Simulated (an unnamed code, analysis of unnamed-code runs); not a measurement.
# Preparing BN (P6_3/mmc) as a host crystal, part 2 of 2

Aim: the runs on the perfect crystal BN (P6_3/mmc) that a defect calculation needs first.

unnamed code; plane-wave PAW DFT, PBEsol; relaxation of the defect-free supercell from its symmetric sites (the session's first sound run).

So far: The starting structure; Defect free supercell relaxed from its symmetric sites.

**3. Defect free supercell relaxed from displaced atoms**

This step: plane-wave PAW DFT, PBEsol; relaxation of the defect-free supercell from random displacements, a test of the host's stability (unnamed code).

pristine.rattled/input.yaml

```yaml
crystal:
  lattice:
    - [7.512, 0.0, 0.0]
    - [0.0, 8.674112, 0.0]
    - [0.0, 0.0, 6.661]
  atoms:
    - { symbol: B, position: [0.0, 0.1666666666, 0.25] }
    - { symbol: B, position: [0.1666666667, 0.4166666666, 0.25] }
    - { symbol: B, position: [0.0, 0.3333333334, 0.75] }
    - { symbol: B, position: [0.1666666667, 0.0833333334, 0.75] }
    - { symbol: "N", position: [0.0, 0.3333333334, 0.25] }
    - { symbol: "N", position: [0.1666666667, 0.0833333334, 0.25] }
    - { symbol: "N", position: [0.0, 0.1666666666, 0.75] }
    - { symbol: "N", position: [0.1666666667, 0.4166666666, 0.75] }
    - { symbol: B, position: [0.0, 0.6666666666, 0.25] }
    - { symbol: B, position: [0.1666666667, 0.9166666666, 0.25] }
    - { symbol: B, position: [0.0, 0.8333333333, 0.75] }
    - { symbol: B, position: [0.1666666667, 0.5833333334, 0.75] }
    - { symbol: "N", position: [0.0, 0.8333333333, 0.25] }
    - { symbol: "N", position: [0.1666666667, 0.5833333334, 0.25] }
    - { symbol: "N", position: [0.0, 0.6666666666, 0.75] }
    - { symbol: "N", position: [0.1666666667, 0.9166666666, 0.75] }
    - { symbol: B, position: [0.3333333333, 0.1666666666, 0.25] }
    - { symbol: B, position: [0.5, 0.4166666666, 0.25] }
    - { symbol: B, position: [0.3333333333, 0.3333333334, 0.75] }
    - { symbol: B, position: [0.5, 0.0833333334, 0.75] }
    - { symbol: "N", position: [0.3333333333, 0.3333333334, 0.25] }
    - { symbol: "N", position: [0.5, 0.0833333334, 0.25] }
    - { symbol: "N", position: [0.3333333333, 0.1666666666, 0.75] }
    - { symbol: "N", position: [0.5, 0.4166666666, 0.75] }
    - { symbol: B, position: [0.3333333333, 0.6666666666, 0.25] }
    - { symbol: B, position: [0.5, 0.9166666666, 0.25] }
    - { symbol: B, position: [0.3333333333, 0.8333333333, 0.75] }
    - { symbol: B, position: [0.5, 0.5833333334, 0.75] }
    - { symbol: "N", position: [0.3333333333, 0.8333333333, 0.25] }
    - { symbol: "N", position: [0.5, 0.5833333334, 0.25] }
    - { symbol: "N", position: [0.3333333333, 0.6666666666, 0.75] }
    - { symbol: "N", position: [0.5, 0.9166666666, 0.75] }
    - { symbol: B, position: [0.6666666667, 0.1666666666, 0.25] }
    - { symbol: B, position: [0.8333333333, 0.4166666666, 0.25] }
    - { symbol: B, position: [0.6666666667, 0.3333333334, 0.75] }
    - { symbol: B, position: [0.8333333333, 0.0833333334, 0.75] }
    - { symbol: "N", position: [0.6666666667, 0.3333333334, 0.25] }
    - { symbol: "N", position: [0.8333333333, 0.0833333334, 0.25] }
    - { symbol: "N", position: [0.6666666667, 0.1666666666, 0.75] }
    - { symbol: "N", position: [0.8333333333, 0.4166666666, 0.75] }
    - { symbol: B, position: [0.6666666667, 0.6666666666, 0.25] }
    - { symbol: B, position: [0.8333333333, 0.9166666666, 0.25] }
    - { symbol: B, position: [0.6666666667, 0.8333333333, 0.75] }
    - { symbol: B, position: [0.8333333333, 0.5833333334, 0.75] }
    - { symbol: "N", position: [0.6666666667, 0.8333333333, 0.25] }
    - { symbol: "N", position: [0.8333333333, 0.5833333334, 0.25] }
    - { symbol: "N", position: [0.6666666667, 0.6666666666, 0.75] }
    - { symbol: "N", position: [0.8333333333, 0.9166666666, 0.75] }
basis:
  ecutwfc: 420
  xc_grid: 2
hamiltonian:
  xc: pbesol
kpoints:
  mp_grid: { grid: [1, 1, 1] }
scf:
  occupations: { method: fermi_dirac, width: 0.01 }
  max_iter: 80
output:
  forces: true
relax:
  f_tol: 0.01
  max_steps: 120
  random_displacement: { amplitude: 0.08, seed: 57 }
checkpoint:
  write: "../pristine.rattled.run"
  compress: false
  write_wavefunctions: false
  write_every: 100000
```

Launch:

```bash
$ dft run input.yaml --threads 4 --pin off --max-ram 7536MiB --backend cpu --events-out ev --progress --plain --runs-dir out
```

Numbers of over 12 decimals in the logs are rounded to 6 here.

What it wrote:

```text
[...]
Crystal: 48 atoms, lattice volume = 434.030 Å³
Basis set: ecut = 420 eV, 8499 PW (Γ), exchange–correlation on 108×120×90 points (8 copies of the dense FFT grid, shifted against one another)
Bands: 144, of which v1, the nominal top of the filled ones, is band 96 counted from 1 (95 counted from 0)
Symmetry: 1 space group operations
k-points: 1
[...]
SCF iter   1: F=—  HF=-12801.969858 eV  |F-HF|=—  |Δ(HF+E_count)|=         —  Δρ=5.74e-3  dr2=1.16e-1  ethr=1.77e-3  ⟨swp⟩=6.0  Hψ=659  notcnv=0  defer=27
[...]
SCF iter   6: F=-12801.950816 eV  HF=-12801.950815 eV  |F-HF|=9.43e-7  |Δ(HF+E_count)|=   6.15e-6  Δρ=1.51e-5  dr2=1.03e-6  ethr=1.30e-9  ⟨swp⟩=4.0  Hψ=413  notcnv=0
SCF 1 converged in 6 iterations: F = -12801.950816 eV  dr2 = 1.03e-6
[...]
relax step   1: F+E_penalty+E_count = -12801.95081571 eV  Δ(F+E_penalty+E_count) = +0.000e0 eV  max|allowed force component| = 8.094e0 eV/Å  Δτ_max = 0.0000 Å  (6 SCF iters, dr2 threshold 2.50e-6 eV, accepted)
[...]
relax step   2: F+E_penalty+E_count = -12806.63037019 eV  Δ(F+E_penalty+E_count) = -4.680e0 eV  max|allowed force component| = 3.409e0 eV/Å  Δτ_max = 0.1901 Å  (7 SCF iters, dr2 threshold 1.00e-4 eV, accepted)
relax step   3: F+E_penalty+E_count = -12808.21537817 eV  Δ(F+E_penalty+E_count) = -1.585e0 eV  max|allowed force component| = 7.330e-1 eV/Å  Δτ_max = 0.1944 Å  (7 SCF iters, dr2 threshold 1.00e-4 eV, accepted)
relax step   4: F+E_penalty+E_count = -12808.28581787 eV  Δ(F+E_penalty+E_count) = -7.044e-2 eV  max|allowed force component| = 3.190e-1 eV/Å  Δτ_max = 0.1786 Å  (7 SCF iters, dr2 threshold 3.36e-5 eV, accepted)
relax step   5: F+E_penalty+E_count = -12808.34765815 eV  Δ(F+E_penalty+E_count) = -6.184e-2 eV  max|allowed force component| = 7.715e-2 eV/Å  Δτ_max = 0.0713 Å  (6 SCF iters, dr2 threshold 6.36e-6 eV, accepted)
relax step   6: F+E_penalty+E_count = -12808.35045335 eV  Δ(F+E_penalty+E_count) = -2.795e-3 eV  max|allowed force component| = 4.219e-2 eV/Å  Δτ_max = 0.0171 Å  (6 SCF iters, dr2 threshold 3.72e-7 eV, accepted)
relax step   7: F+E_penalty+E_count = -12808.35074840 eV  Δ(F+E_penalty+E_count) = -2.950e-4 eV  max|allowed force component| = 1.307e-2 eV/Å  Δτ_max = 0.0073 Å  (6 SCF iters, dr2 threshold 1.11e-7 eV, accepted)
SCF iter   1: F=—  HF=-12808.351483 eV  |F-HF|=—  |Δ(HF+E_count)|=         —  Δρ=6.67e-4  dr2=8.81e-4  ethr=4.79e-6  ⟨swp⟩=2.0  Hψ=276  notcnv=0  defer=42
[...]
SCF iter   5: F=-12808.350814 eV  HF=-12808.350814 eV  |F-HF|=2.09e-8  |Δ(HF+E_count)|=   3.92e-8  Δρ=2.74e-6  dr2=3.12e-8  ethr=5.21e-11  ⟨swp⟩=4.0  Hψ=417  notcnv=0
SCF 8 converged in 5 iterations: F = -12808.350814 eV  dr2 = 3.12e-8
relax step   8: F+E_penalty+E_count = -12808.35081404 eV  Δ(F+E_penalty+E_count) = -6.565e-5 eV  max|allowed force component| = 6.442e-3 eV/Å  Δτ_max = 0.0026 Å  (5 SCF iters, accepted)
SCF converged after 5 iterations
Free energy (F): -12808.350814 eV
[...]
Internal energy: -12808.350814 eV  (E = F + TS)
E sigma→0 (E₀):  -12808.350814 eV
Fermi energy:    6.911404 eV
[...]
--- Forces (eV/Å), atoms counted from 1 ---
  atom   1  B      0.00032652    -0.00426226     0.00044188
  atom   2  B      0.00037349    -0.00143786     0.00047793
  atom   3  B     -0.00116191     0.00247441     0.00148369
  atom   4  B     -0.00265509     0.00095064     0.00087188
  atom   5  N     -0.00044763     0.00411028    -0.00157650
  atom   6  N      0.00155272     0.00213642    -0.00245411
  atom   7  N      0.00206667    -0.00224664    -0.00044271
  atom   8  N      0.00058843    -0.00258950    -0.00190887
  atom   9  B     -0.00091235    -0.00376434     0.00010380
  atom  10  B     -0.00359533    -0.00238138    -0.00036110
  atom  11  B     -0.00376257     0.00219329     0.00151901
  atom  12  B     -0.00199389     0.00305222     0.00039733
  atom  13  N      0.00274756     0.00425218    -0.00100990
  atom  14  N     -0.00044311     0.00168176    -0.00155400
  atom  15  N      0.00215178    -0.00008840    -0.00160183
  atom  16  N      0.00439151    -0.00068305    -0.00166080
  atom  17  B      0.00075811    -0.00166157    -0.00061549
  atom  18  B      0.00055654    -0.00269565    -0.00085149
  atom  19  B     -0.00155462     0.00093222     0.00042108
  atom  20  B     -0.00205028    -0.00167484     0.00033415
  atom  21  N     -0.00087218     0.00152672     0.00045722
  atom  22  N      0.00141235     0.00333574     0.00202424
  atom  23  N      0.00257819    -0.00017095     0.00083217
  atom  24  N      0.00001793    -0.00090104     0.00328452
  atom  25  B     -0.00043241    -0.00191343    -0.00079718
  atom  26  B     -0.00202169    -0.00350020    -0.00023531
  atom  27  B     -0.00383188    -0.00005578     0.00013578
  atom  28  B     -0.00049292     0.00104247    -0.00038619
  atom  29  N      0.00188564     0.00152011     0.00039417
  atom  30  N     -0.00047718     0.00193080    -0.00024580
  atom  31  N      0.00269678    -0.00131744     0.00250332
  atom  32  N      0.00323052     0.00061357     0.00253600
  atom  33  B      0.00105597    -0.00490922    -0.00113526
  atom  34  B      0.00017693    -0.00383671     0.00014575
  atom  35  B     -0.00202323    -0.00096322     0.00035008
  atom  36  B     -0.00153279     0.00150649     0.00100226
  atom  37  N     -0.00110094     0.00442834     0.00179959
  atom  38  N      0.00088494     0.00564581    -0.00014346
  atom  39  N      0.00051808    -0.00033338    -0.00076562
  atom  40  N      0.00068602     0.00004957    -0.00220432
  atom  41  B     -0.00027497    -0.00377760    -0.00081292
  atom  42  B     -0.00317322    -0.00644189    -0.00047688
  atom  43  B     -0.00207706    -0.00111762     0.00064931
  atom  44  B      0.00027804    -0.00039946     0.00091074
  atom  45  N      0.00194427     0.00418514    -0.00107454
  atom  46  N     -0.00002392     0.00428987     0.00152489
  atom  47  N      0.00149567     0.00134278     0.00053488
  atom  48  N      0.00253020    -0.00006804    -0.00280684
  max |Σ_I F_I| component: 1.45e-5 eV/Å
--- Relaxed structure (8 steps of the walk, 8 accepted, 0 SCFs on fresh bases) ---
  F+E_penalty+E_count = -12808.35081404 eV   max|allowed force component| = 6.442e-3 eV/Å
  atoms:
    - { symbol: B, position: [0.000724, 0.157330, 0.251729] }
    - { symbol: B, position: [0.167404, 0.407324, 0.251687] }
    - { symbol: B, position: [0.000741, 0.343168, 0.751529] }
    - { symbol: B, position: [0.167404, 0.093170, 0.751442] }
    - { symbol: N, position: [0.000737, 0.324851, 0.251699] }
    - { symbol: N, position: [0.167389, 0.074855, 0.251803] }
    - { symbol: N, position: [0.000732, 0.175640, 0.751527] }
    - { symbol: N, position: [0.167405, 0.425640, 0.751501] }
    - { symbol: B, position: [0.000744, 0.657329, 0.251701] }
    - { symbol: B, position: [0.167412, 0.907326, 0.251764] }
    - { symbol: B, position: [0.000739, 0.843161, 0.751548] }
    - { symbol: B, position: [0.167399, 0.593165, 0.751439] }
    - { symbol: N, position: [0.000736, 0.824852, 0.251775] }
    - { symbol: N, position: [0.167410, 0.574855, 0.251747] }
    - { symbol: N, position: [0.000725, 0.675631, 0.751571] }
    - { symbol: N, position: [0.167389, 0.925638, 0.751502] }
    - { symbol: B, position: [0.334056, 0.157325, 0.251659] }
    - { symbol: B, position: [0.500739, 0.407329, 0.251591] }
    - { symbol: B, position: [0.334076, 0.343172, 0.751332] }
    - { symbol: B, position: [0.500741, 0.093183, 0.751327] }
    - { symbol: N, position: [0.334072, 0.324856, 0.251617] }
    - { symbol: N, position: [0.500724, 0.074854, 0.251547] }
    - { symbol: N, position: [0.334064, 0.175640, 0.751328] }
    - { symbol: N, position: [0.500739, 0.425641, 0.751212] }
    - { symbol: B, position: [0.334078, 0.657327, 0.251716] }
    - { symbol: B, position: [0.500745, 0.907329, 0.251653] }
    - { symbol: B, position: [0.334070, 0.843178, 0.751319] }
    - { symbol: B, position: [0.500724, 0.593173, 0.751265] }
    - { symbol: N, position: [0.334072, 0.824857, 0.251691] }
    - { symbol: N, position: [0.500745, 0.574857, 0.251641] }
    - { symbol: N, position: [0.334054, 0.675643, 0.751255] }
    - { symbol: N, position: [0.500726, 0.925644, 0.751242] }
    - { symbol: B, position: [0.667389, 0.157332, 0.251576] }
    - { symbol: B, position: [0.834072, 0.407329, 0.251586] }
    - { symbol: B, position: [0.667413, 0.343179, 0.751396] }
    - { symbol: B, position: [0.834073, 0.093166, 0.751517] }
    - { symbol: N, position: [0.667406, 0.324852, 0.251508] }
    - { symbol: N, position: [0.834058, 0.074852, 0.251677] }
    - { symbol: N, position: [0.667407, 0.175642, 0.751436] }
    - { symbol: N, position: [0.834073, 0.425640, 0.751558] }
    - { symbol: B, position: [0.667412, 0.657331, 0.251644] }
    - { symbol: B, position: [0.834080, 0.907336, 0.251720] }
    - { symbol: B, position: [0.667398, 0.843176, 0.751387] }
    - { symbol: B, position: [0.834057, 0.593174, 0.751506] }
    - { symbol: N, position: [0.667407, 0.824854, 0.251697] }
    - { symbol: N, position: [0.834076, 0.574851, 0.251579] }
    - { symbol: N, position: [0.667387, 0.675637, 0.751370] }
    - { symbol: N, position: [0.834063, 0.925633, 0.751589] }
```

The job ended after 4.6 s (4 threads of AMD EPYC 9R45 (Zen 5), shared host; peak memory 0.57 GiB).

The steps of the relaxation:

| step | energy less that of the first step (eV) | largest force component (eV/Å) |
| --- | --- | --- |
| 1 | 0.0000 | 8.0944 |
| 2 | -4.6796 | 3.4089 |
| 3 | -6.2646 | 0.7330 |
| 4 | -6.3350 | 0.3190 |
| 5 | -6.3968 | 0.0772 |
| 6 | -6.3996 | 0.0422 |
| 7 | -6.3999 | 0.0131 |
| 8 | -6.4000 | 0.0064 |

The atoms that moved most (Å, from the sites as typed, ahead of the random displacement, the mean shift of all atoms taken out):

| atom | dx | dy | dz | length |
| --- | --- | --- | --- | --- |
| B20 | 0.000 | 0.083 | -0.001 | 0.083 |
| B35 | 0.000 | 0.083 | -0.001 | 0.083 |
| B27 | 0.000 | 0.083 | -0.001 | 0.083 |
| B43 | 0.000 | 0.083 | -0.001 | 0.083 |
| B28 | 0.000 | 0.083 | -0.002 | 0.083 |
| B44 | 0.000 | 0.083 | 0.000 | 0.083 |
| B2 | 0.000 | -0.083 | 0.001 | 0.083 |
| B19 | 0.000 | 0.083 | -0.001 | 0.083 |

The relaxation ends 133 meV an atom lower than the displaced start, with a largest force component of 0.0064 eV/Å.

**4. Results**

| Quantity | Value |
| --- | --- |
| supercell relaxed in its symmetry less the displaced and relaxed one | 0.000 eV |

In words: First to last step the energy falls by 0.057 eV; the largest move, 0.09 Å, is that of B10 and 23 other atoms alike. Judged within 0.08 Å, the space group went from P6_3/mmc to Cmcm. The energy fell by 6.400 eV from the randomly displaced start; against the sites as typed, B20 ends farthest off, by 0.08 Å, once the mean shift is taken out. The displaced cell ends within 0.01 eV of the symmetric one relaxed in its symmetry; both have left the space group of the host as typed, so the structure that they share lies below it at these k-points. All at zero temperature.

[Logs are printed without paths, hosts, clocks, repeated set-up lines and the standing remarks that a program may print on its own settings, such as how far it seeks lower states.]

[Hosts, paths, dates, database ids (printed as entryN), source tags and the programs' standing remarks are cut or masked in the printed files.]

[Runs of the host that timed out are not shown.]

[For some hosts the program warned that the k-mesh of the response run may be too coarse for force constants and the static dielectric constant; such warnings are not always shown.]
